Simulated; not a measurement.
# A ladder of settings on liquid K2CO3 at 1190 K (180 atoms), part 3 of 4

One fixed geometry of liquid K2CO3 at 1190 K (180 atoms) is solved on a ladder of settings. A setting counts as converged where the r.m.s. difference of forces stays under 1 % of the r.m.s. force.

Kohn-Sham DFT, PBE, PAW (set soft_2), plane waves.

The cell: 30 C, 90 O and 60 K. The starting topology of bonds comes from the classical model. The Brillouin zone is sampled at Γ only, in a cell whose shortest periodic width is 15 Å.

So far. Step 5 (Charge -1 (smearing 0.025 eV, spin polarised)): Forces differ from the reference by 54 meV/Å r.m.s., 2.1 % of their size. It took 1.9 times the reference's time (shared host, so rough). The two runs also began from different starting densities, which bears on cycles and time. The charged cell sits on a uniform background, and 2 levels, counted over both spins, are partly filled, with a moment of 0.00 μB; smearing, self-interaction or a start without moments can each leave the charge so.

## Step 7: Spin polarised

Spin is switched on, but no starting moments are typed.

This step: Kohn-Sham DFT, PBE, PAW (set soft_2), plane waves.

input.yaml

```yaml
crystal:
  lattice:
    - [15.35959, 0.0, 0.0]
    - [0.0, 15.35959, 0.0]
    - [0.0, 0.0, 15.35959]
  atoms:
    [... the 180 atom lines of step 2 ...]
kpoints:
  mp_grid: { grid: [1, 1, 1] }
hamiltonian:
  xc: pbe
scf:
  occupations: { method: gaussian, width: 0.05 }
  lower_state_search: "off"
output:
  forces: true
  stress: true
  populations: true
  dos:
    method: { smearing: { sigma: 0.15 } }
    de: 0.1
    projected: { site_lists: { C: [C], K: [K], O: [O] } }
  eigenvalues: true
magnetization:
  spin_polarized: true
```

Started as:

```
$ dft run input.yaml --threads 16 --pin off --max-ram 31232MiB --backend cpu --events-out ev --progress --plain --runs-dir out
```

Numbers of over 12 decimals in the logs are rounded to 6 here.

The log of the run:

```text
[...]
Crystal: 180 atoms, lattice volume = 3623.588 Å³
Basis set: ecut = 420 eV, 70751 PW (Γ), exchange–correlation on 216×216×216 points (8 copies of the dense FFT grid, shifted against one another)
Bands: 780, of which v1, the nominal top of the filled ones, is band 600 counted from 1 (599 counted from 0)
Symmetry: 1 space group operations
[...]
k-points: 1
[...]
SCF iter   1: F=—  HF=-150985.871510 eV  |F-HF|=—  |Δ(HF+E_count)|=         —  Δρ=3.22e-2 (↑3.22e-2 ↓3.22e-2)  dr2=2.46e2  dr2_m=0.00e0  M=0.000 μB ∫|m|=0.000 μB  β_m=0.30  ethr=3.10e-3  ⟨swp⟩=7.0  Hψ=3402  notcnv=0  defer=132
[...]
SCF iter   3: F=—  HF=-150915.483981 eV  |F-HF|=—  |Δ(HF+E_count)|=    2.26e1  Δρ=1.57e-2 (↑1.57e-2 ↓1.57e-2)  dr2=5.07e1  dr2_m=0.00e0  M=0.000 μB ∫|m|=0.000 μB  β_m=0.42  ethr=3.10e-3  ⟨swp⟩=3.0  Hψ=1667  notcnv=0  defer=172
[...]
SCF iter  16: F=—  HF=-150910.095794 eV  |F-HF|=—  |Δ(HF+E_count)|=   6.48e-3  Δρ=1.76e-6 (↑1.76e-6 ↓1.76e-6)  dr2=4.76e-7  dr2_m=0.00e0  M=0.000 μB ∫|m|=0.000 μB  β_m=0.58  ethr=1.79e-10  ⟨swp⟩=3.0  Hψ=1477  notcnv=0  defer=171
SCF iter  17: F=-150910.095794 eV  HF=-150910.095794 eV  |F-HF|=1.07e-7  |Δ(HF+E_count)|=   1.87e-7  Δρ=6.20e-7 (↑6.20e-7 ↓6.20e-7)  dr2=9.77e-8  dr2_m=0.00e0  M=0.000 μB ∫|m|=0.000 μB  ethr=8.33e-12  ⟨swp⟩=16.0  Hψ=5517  notcnv=0
SCF 1 converged in 17 iterations: F = -150910.095794 eV  dr2 = 9.77e-8
[...]
SCF converged after 17 iterations
Magnetization: 0.0000 μB (600.0000 up, 600.0000 down)
Absolute magnetization: 0.0000 μB (∫|ρ↑−ρ↓|)
[...]
Per-site moments (μB) at R_I (Å): [(0.0, 0.496161), (0.0, 0.537108), (0.0, 0.508440), (0.0, 0.496161), (0.0, 0.474677), (0.0, 0.535760), (0.0, 0.474677), (0.0, 0.541362), [...]
Free energy (F): -150910.095794 eV
[...]
Internal energy: -150910.095794 eV  (E = F + TS)
E sigma→0 (E₀):  -150910.095794 eV
Fermi energy:    4.385425 eV
[...]
Σ components = -150910.095794   (vs F -150910.095794, Δ=0.00e0)
--- Forces (eV/Å), atoms counted from 1 ---
  atom   1  C      0.34334704    -0.88320869     3.21295508
  atom   2  O      1.25657383    -1.54166806     1.14408413
  atom   3  O      3.86209572     3.82068714     0.11938292
  atom   4  O     -4.95143159    -1.06835921    -3.98573083
[...]
atom 180  K      0.57345069    -0.55364471    -0.23433094
  max |Σ_I F_I| component: 3.11e-5 eV/Å
--- Stress (GPa, compression-positive) ---
        4.557495       0.207201      -0.969183
        0.207200       3.696146      -0.114218
       -0.969183      -0.114217       5.774119
  P = ⅓ Tr σ = 4.6759 GPa (46.759 kbar)
--- Band table (eV) ---
[...]
--- Löwdin populations: 180 sites ---
  site symbol       q [e]    m [muB]
     0      C      3.3185     0.0000
     1      O      6.7380     0.0000
     2      O      6.6742     0.0000
[...]
179      K      8.1507     0.0000
  spilling = 0.008632 (of n_electrons = 1200.000000)
```

It took 100 s on 16 threads of Arm Neoverse V1, shared host; peak memory 10 GiB.

Keys that differ from the reference: magnetization.spin_polarized = true and scf.lower_state_search = "off".

Forces differ from the reference by 0.011 meV/Å r.m.s., 4.0e-4 % of their size. It took 100 s and 17 cycles; the reference's time can't be set against it, since the two runs asked for unlike analyses. The run ended on the unpolarised solution; from a start without moments that doesn't show that none is preferred.

The run gave:

| Property | Result |
| --- | --- |
| free energy | -150910.0958 eV |
| free energy per atom | -838.3894 eV/atom |
| SCF cycles | 17 |
| pressure | 4.676 GPa |
| r.m.s. force component | 2.507 eV/Å |
| longest force | 13.17 eV/Å |
| Fermi energy | 4.385 eV |
| gap (highest filled to lowest empty level) | 1.225 eV |
| spilling of the projection | 0.008632 |

Length of the force by element:

| element | coordination | atoms | mean length of the force (eV/Å) | spread | least | most |
| --- | --- | --- | --- | --- | --- | --- |
| C | all | 30 | 5.54 | 2.67 | 1.59 | 11.3 |
| K | all | 60 | 0.670 | 0.304 | 0.215 | 1.73 |
| O | all | 90 | 4.14 | 2.76 | 0.506 | 13.2 |

Löwdin charges by element (they lack the spilled electrons, 0.058 e an atom on average):

| element | coordination | atoms | mean charge (e) | spread | least | most |
| --- | --- | --- | --- | --- | --- | --- |
| C | all | 30 | 0.653 | 0.0254 | 0.582 | 0.695 |
| K | all | 60 | 0.847 | 0.0144 | 0.824 | 0.902 |
| O | all | 90 | -0.667 | 0.0487 | -0.773 | -0.553 |

States in the cell by windows of 1 eV, zero at the Fermi level; the larger projections on atomic orbitals stand beside the total:

| from (eV) | to (eV) | total up | total down | O p | K s | C p | O s |
| --- | --- | --- | --- | --- | --- | --- | --- |
| -14 | -13 | 14.8 | 14.8 | 0.3 | 0.1 | 0.1 | 0.1 |
| -13 | -10 | 0.0 | 0.0 | 0.0 | 0.0 | 0.0 | 0.0 |
| -10 | -9 | 12.2 | 12.2 | 13.4 | 0.7 | 0.2 | 7.1 |
| -9 | -8 | 23.4 | 23.4 | 26.9 | 1.1 | 3.8 | 11.1 |
| -8 | -7 | 72.0 | 72.0 | 90.6 | 1.4 | 32.3 | 15.8 |
| -7 | -6 | 12.5 | 12.5 | 16.3 | 0.2 | 4.0 | 3.7 |
| -6 | -5 | 0.0 | 0.0 | 0.0 | 0.0 | 0.0 | 0.0 |
| -5 | -4 | 12.3 | 12.3 | 23.5 | 0.6 | 0.1 | 0.0 |
| -4 | -3 | 74.7 | 74.7 | 143.0 | 2.4 | 0.4 | 0.2 |
| -3 | -2 | 34.7 | 34.7 | 66.9 | 0.7 | 0.2 | 0.1 |
| -2 | -1 | 23.0 | 23.0 | 44.8 | 0.2 | 0.0 | 0.0 |
| -1 | 0 | 5.2 | 5.2 | 10.2 | 0.0 | 0.0 | 0.0 |
| 0 | 1 | 2.1 | 2.1 | 0.7 | 2.2 | 0.5 | 0.3 |
| 1 | 2 | 9.8 | 9.8 | 1.8 | 12.7 | 1.1 | 1.1 |
| 2 | 3 | 20.4 | 20.4 | 4.0 | 21.2 | 3.3 | 1.3 |
| 3 | 4 | 39.8 | 39.8 | 8.0 | 23.1 | 8.1 | 1.1 |
| 4 | 5 | 59.6 | 59.6 | 9.1 | 17.0 | 9.8 | 1.2 |

Between -26 and -14 eV lie 510 more states.

The stored curve holds about 1080 of the 1200 electrons; the rest, give or take the few that broadening carries across the Fermi level, lie in deeper levels below its range.

The levels nearest the highest filled one (over half full), pooled over k-points and spins:

| level less the highest filled one (eV) | occupation |
| --- | --- |
| -0.11 | 1 |
| -0.11 | 1 |
| -0.0928 | 1 |
| -0.0928 | 1 |
| 0 | 1 |
| 0 | 1 |
| 1.23 | 0 |
| 1.23 | 0 |
| 1.40 | 0 |
| 1.40 | 0 |
| 1.75 | 0 |
| 1.75 | 0 |

## Step 8: Functional RPBE

This functional strengthens the gradient correction of exchange, which tends to weaken binding against PBE.

This step: Kohn-Sham DFT, RPBE, PAW (set soft_2), plane waves.

input.yaml, as its differences from that of step 7:

```diff
@@ -10,6 +10,5 @@
 hamiltonian:
-  xc: pbe
+  xc: rpbe
 scf:
   occupations: { method: gaussian, width: 0.05 }
-  lower_state_search: "off"
 output:
@@ -23,3 +22 @@
   eigenvalues: true
-magnetization:
-  spin_polarized: true
```

The log of the run:

```text
[...]
Crystal: 180 atoms, lattice volume = 3623.588 Å³
Basis set: ecut = 420 eV, 70751 PW (Γ), exchange–correlation on 216×216×216 points (8 copies of the dense FFT grid, shifted against one another)
Bands: 780, of which v1, the nominal top of the filled ones, is band 600 counted from 1 (599 counted from 0)
Symmetry: 1 space group operations
[...]
k-points: 1
[...]
SCF iter   1: F=—  HF=-151367.973568 eV  |F-HF|=—  |Δ(HF+E_count)|=         —  Δρ=4.89e-3  dr2=1.37e0  ethr=1.77e-3  ⟨swp⟩=6.0  Hψ=3332  notcnv=0  defer=122
[...]
SCF iter  10: F=—  HF=-151367.678264 eV  |F-HF|=—  |Δ(HF+E_count)|=   2.50e-7  Δρ=3.30e-6  dr2=3.75e-7  ethr=2.32e-10  ⟨swp⟩=3.0  Hψ=1299  notcnv=0  defer=174
SCF iter  11: F=-151367.678264 eV  HF=-151367.678264 eV  |F-HF|=8.85e-9  |Δ(HF+E_count)|=   1.87e-8  Δρ=9.69e-7  dr2=3.69e-8  ethr=8.33e-12  ⟨swp⟩=16.0  Hψ=5049  notcnv=0
SCF 1 converged in 11 iterations: F = -151367.678264 eV  dr2 = 3.69e-8
[...]
SCF converged after 11 iterations
Free energy (F): -151367.678264 eV
[...]
Internal energy: -151367.678264 eV  (E = F + TS)
E sigma→0 (E₀):  -151367.678264 eV
Fermi energy:    4.626471 eV
[...]
Σ components = -151367.678264   (vs F -151367.678264, Δ=0.00e0)
--- Forces (eV/Å), atoms counted from 1 ---
  atom   1  C      0.39507390    -0.93044719     3.22347969
  atom   2  O      1.36481013    -1.71635343     1.31425594
  atom   3  O      4.01626092     4.03872702     0.08243419
  atom   4  O     -5.14536654    -1.07785765    -4.16387518
[...]
atom 180  K      0.60086948    -0.60889354    -0.16567485
  max |Σ_I F_I| component: 1.45e-5 eV/Å
--- Stress (GPa, compression-positive) ---
        6.499235       0.214012      -1.007718
        0.214012       5.577120      -0.130780
       -1.007719      -0.130779       7.828689
  P = ⅓ Tr σ = 6.6350 GPa (66.350 kbar)
--- Band table (eV) ---
[...]
--- Löwdin populations: 180 sites ---
  site symbol       q [e]
     0      C      3.3131
     1      O      6.7466
     2      O      6.6828
[...]
179      K      8.1449
  spilling = 0.008447 (of n_electrons = 1200.000000)
```

Elapsed: 55 s, on 16 threads; peak memory 6.4 GiB; 14 min of CPU time.

Forces differ from the reference by 128 meV/Å r.m.s., 5.1 % of their size; the pressure by +2.0 GPa and the gap by +0.065 eV.

## Step 9: Support functions low

With localised support functions most steps grow linearly with size, though the diagonalisation grows faster unless the density matrix is cut; this run measures error and cost at this size.

This step: Kohn-Sham DFT, PBE, PAW (set soft_2), localised support functions (low).

input.yaml, the sections that differ from step 8:

```yaml
hamiltonian:
  xc: pbe
scf:
  occupations: { method: gaussian, width: 0.05 }
  eigensolver: { kind: { support_functions: { accuracy: low } } }
  mixing: { beta: 0.4 }
  max_iter: 150
output:
  forces: true
  stress: true
  populations: true
  dos:
    method: { smearing: { sigma: 0.1 } }
    de: 0.1
    projected: { site_lists: { C: [C], K: [K], O: [O] } }
  eigenvalues: true
# crystal, kpoints: as in step 8
```

The log of the run:

```text
[...]
Crystal: 180 atoms, lattice volume = 3623.588 Å³
Basis set: ecut = 420 eV, 70751 PW (Γ), exchange–correlation on 240×240×240 points (8 copies of the dense FFT grid, shifted against one another)
Bands: 720, of which v1, the nominal top of the filled ones, is band 600 counted from 1 (599 counted from 0)
Symmetry: 1 space group operations
k-points: 1
[...]
SCF iter   1: F=—  HF=-150902.133835 eV  |F-HF|=—  |Δ(HF+E_count)|=         —  Δρ=6.70e-2  dr2=2.24e2  ethr=1.00e-1
[...]
SCF iter  16: F=—  HF=-150910.932500 eV  |F-HF|=—  |Δ(HF+E_count)|=   2.48e-3  Δρ=3.15e-5  dr2=5.91e-5  ethr=1.78e-8  κ⁻¹=2.6e-5(r=7)
SCF iter  17: F=-150910.936687 eV  HF=-150910.936681 eV  |F-HF|=5.72e-6  |Δ(HF+E_count)|=   4.18e-3  Δρ=1.83e-5  dr2=1.51e-5  ethr=4.93e-9
SCF 1 converged in 17 iterations: F = -150910.976187 eV  dr2 = 1.51e-5
[...]
SCF converged after 17 iterations
[...]
Free energy (F): -150910.976187 eV
[...]
Internal energy: -150910.976187 eV  (E = F + TS)
E sigma→0 (E₀):  -150910.976187 eV
Fermi energy:    4.385201 eV
[...]
Σ components = -150910.976187   (vs F -150910.976187, Δ=0.00e0)
--- Forces (eV/Å), atoms counted from 1 ---
  atom   1  C      0.33766190    -0.87786039     3.20681271
  atom   2  O      1.25568845    -1.53594802     1.13766321
  atom   3  O      3.85267433     3.80757279     0.11958937
  atom   4  O     -4.93546663    -1.06628700    -3.97249771
[...]
atom 180  K      0.57241441    -0.55376777    -0.23423322
  max |Σ_I F_I| component: 1.28e-3 eV/Å
--- Stress (GPa, compression-positive) ---
        4.540215       0.207851      -0.966237
        0.207850       3.681909      -0.113228
       -0.966237      -0.113228       5.751505
  P = ⅓ Tr σ = 4.6579 GPa (46.579 kbar)
--- Band table (eV) ---
[...]
--- Löwdin populations: 180 sites ---
  site symbol       q [e]
     0      C      3.3189
     1      O      6.7376
     2      O      6.6738
[...]
179      K      8.1506
  spilling = 0.008649 (of n_electrons = 1200.000000)
[...]
```

Elapsed: 2.3 min, on 16 threads; peak memory 8.1 GiB; 35 min of CPU time.

Keys that differ from the reference: support_functions.accuracy = "low", scf.max_iter = 150 and scf.mixing.beta = 0.4.

Forces differ from the reference by 6.4 meV/Å r.m.s., 0.25 % of their size, well within a tolerance of 1 %; the energy by -4.9 meV/atom. It took 2.3 min and 17 cycles; the reference's time can't be set against it, since the two runs asked for unlike analyses. The two runs also began from different starting densities, which bears on cycles and time.

## Step 10: R2SCAN+rVV10 (500 eV)

The model changes to r2SCAN+rVV10: the semilocal functional is swapped along with the treatment of dispersion, so the differences belong to both. Besides, the cutoff goes from 420 to 500 eV.

This step: Kohn-Sham DFT, r2SCAN+rVV10, PAW (set soft_2), plane waves.

input.yaml, the sections that differ from step 9:

```yaml
hamiltonian:
  xc: r2scan
  dispersion: rvv10
scf:
  occupations: { method: gaussian, width: 0.05 }
output:
  forces: true
  stress: true
  populations: true
  dos:
    method: { smearing: { sigma: 0.15 } }
    de: 0.1
    projected: { site_lists: { C: [C], K: [K], O: [O] } }
  eigenvalues: true
# crystal, kpoints: as in step 9
```

The log of the run:

```text
[...]
Crystal: 180 atoms, lattice volume = 3623.588 Å³
Basis set: ecut = 500 eV, 91965 PW (Γ), exchange–correlation on 512×512×512 points (64 copies of the dense FFT grid, shifted against one another)
Bands: 780, of which v1, the nominal top of the filled ones, is band 600 counted from 1 (599 counted from 0)
Symmetry: 1 space group operations
[...]
k-points: 1
[... 4 lines on functional and potentials left out ...]
rVV10 density: all electrons in the spheres
[...]
SCF iter   1: F=—  HF=-151244.463621 eV  |F-HF|=—  |Δ(HF+E_count)|=         —  Δρ=7.44e-3  dr2=2.11e0  dr2_τ=1.77e1  ethr=1.77e-3  ⟨swp⟩=6.0  Hψ=3340  notcnv=0  defer=117
[...]
SCF iter  10: F=—  HF=-151247.181193 eV  |F-HF|=—  |Δ(HF+E_count)|=   1.49e-6  Δρ=4.17e-6  dr2=6.27e-7  dr2_τ=8.23e-8  ethr=1.54e-10  ⟨swp⟩=3.0  Hψ=1330  notcnv=0  defer=174
SCF iter  11: F=-151247.181193 eV  HF=-151247.181193 eV  |F-HF|=4.87e-8  |Δ(HF+E_count)|=   2.50e-7  Δρ=9.86e-7  dr2=4.48e-8  dr2_τ=4.27e-9  ethr=8.33e-12  ⟨swp⟩=14.0  Hψ=5276  notcnv=0
SCF 1 converged in 11 iterations: F = -151247.181193 eV  dr2 = 4.48e-8
[...]
SCF converged after 11 iterations
Free energy (F): -151247.181193 eV
[...]
Internal energy: -151247.181193 eV  (E = F + TS)
E sigma→0 (E₀):  -151247.181193 eV
Fermi energy:    4.211949 eV
[...]
Σ components = -151247.181193   (vs F -151247.181193, Δ=0.00e0)
--- Forces (eV/Å), atoms counted from 1 ---
  atom   1  C      0.20806481    -0.74542807     3.23866518
  atom   2  O      1.24576330    -1.25302550     0.75933472
  atom   3  O      3.62797582     3.38195189     0.14954898
  atom   4  O     -4.56782125    -1.07167874    -3.67506376
[...]
atom 180  K      0.54225528    -0.55774383    -0.27199872
  max |Σ_I F_I| component: 5.87e-5 eV/Å
--- Stress (GPa, compression-positive) ---
        2.180433       0.238564      -0.927553
        0.238564       1.424007      -0.075459
       -0.927553      -0.075459       3.345484
  P = ⅓ Tr σ = 2.3166 GPa (23.166 kbar)
--- Band table (eV) ---
[...]
--- Löwdin populations: 180 sites ---
  site symbol       q [e]
     0      C      3.2722
     1      O      6.7604
     2      O      6.6975
[...]
179      K      8.1425
  spilling = 0.008443 (of n_electrons = 1200.000000)
```

Elapsed: 2.9 min, on 16 threads; peak memory 15 GiB.

Keys that differ from the reference: hamiltonian.dispersion = "rvv10" and hamiltonian.xc = "r2scan".

Forces differ from the reference by 218 meV/Å r.m.s., 8.7 % of their size; the pressure by -2.4 GPa and the gap by +0.40 eV. It took 2.9 min and 11 cycles; the reference's time can't be set against it, since the two runs asked for unlike analyses.

## Step 11: The ladder side by side

Differences are against the plane-wave reference (Kohn-Sham DFT, PBE, PAW (set soft_2), plane waves), whose r.m.s. force component is 2.51 eV/Å. Energies are set beside the reference only for runs with its functional, potentials and electron count. The program adds a Pulay correction for the finite basis to its stress, so pressure follows the cutoff otherwise than in a code without one. Times are for 16 threads of Arm Neoverse V1, shared host. The reference's time includes grids, which some other runs skip.

| run | Δ force, r.m.s. (meV/Å) | share of r.m.s. force (%) | Δ energy (meV/atom) | Δ pressure (GPa) | Δ gap (eV) | cycles | time | host memory (GiB) |
| --- | --- | --- | --- | --- | --- | --- | --- | --- |
| reference | - | - | - | - | - | 11 | 61 s | 6.4 |
| cutoff 250 eV | 300 | 12.0 | 1094 | -0.0425 | -0.0331 | 12 | 33 s | 3.4 |
| functional r2SCAN (500 eV) | 233 | 9.31 | - | -1.89 | 0.485 | 11 | 1.7 min | 13 |
| charge -1 (smearing 0.025 eV, spin polarised) | 53.8 | 2.15 | - | - | - | 20 | 1.9 min | 11 |
| support functions medium | 6.37 | 0.254 | -4.89 | -0.0178 | 6.0e-4 | 19 | 2.6 min | 8.1 |
| spin polarised § | 0.011 | 4.0e-4 | 0 | 0 | -2.0e-4 | 17 | 100 s | 10 |
| functional RPBE | 128 | 5.10 | - | 1.96 | 0.0646 | 11 | 55 s | 6.4 |
| support functions low | 6.38 | 0.255 | -4.89 | -0.0181 | 5.0e-4 | 17 | 2.3 min | 8.1 |
| r2SCAN+rVV10 (500 eV) | 218 | 8.69 | - | -2.36 | 0.398 | 11 | 2.9 min | 15 |

§ No starting moments were typed, so this run doesn't test for magnetism.

(Part 3 of 4 ends here.)

[Logs are printed without paths, hosts, clocks, repeated set-up lines and the standing remarks that a program may print on its own settings, such as how far it seeks lower states.]

[Hosts, paths, dates, database ids (printed as entryN), source tags and the programs' standing remarks are cut or masked in the printed files.]
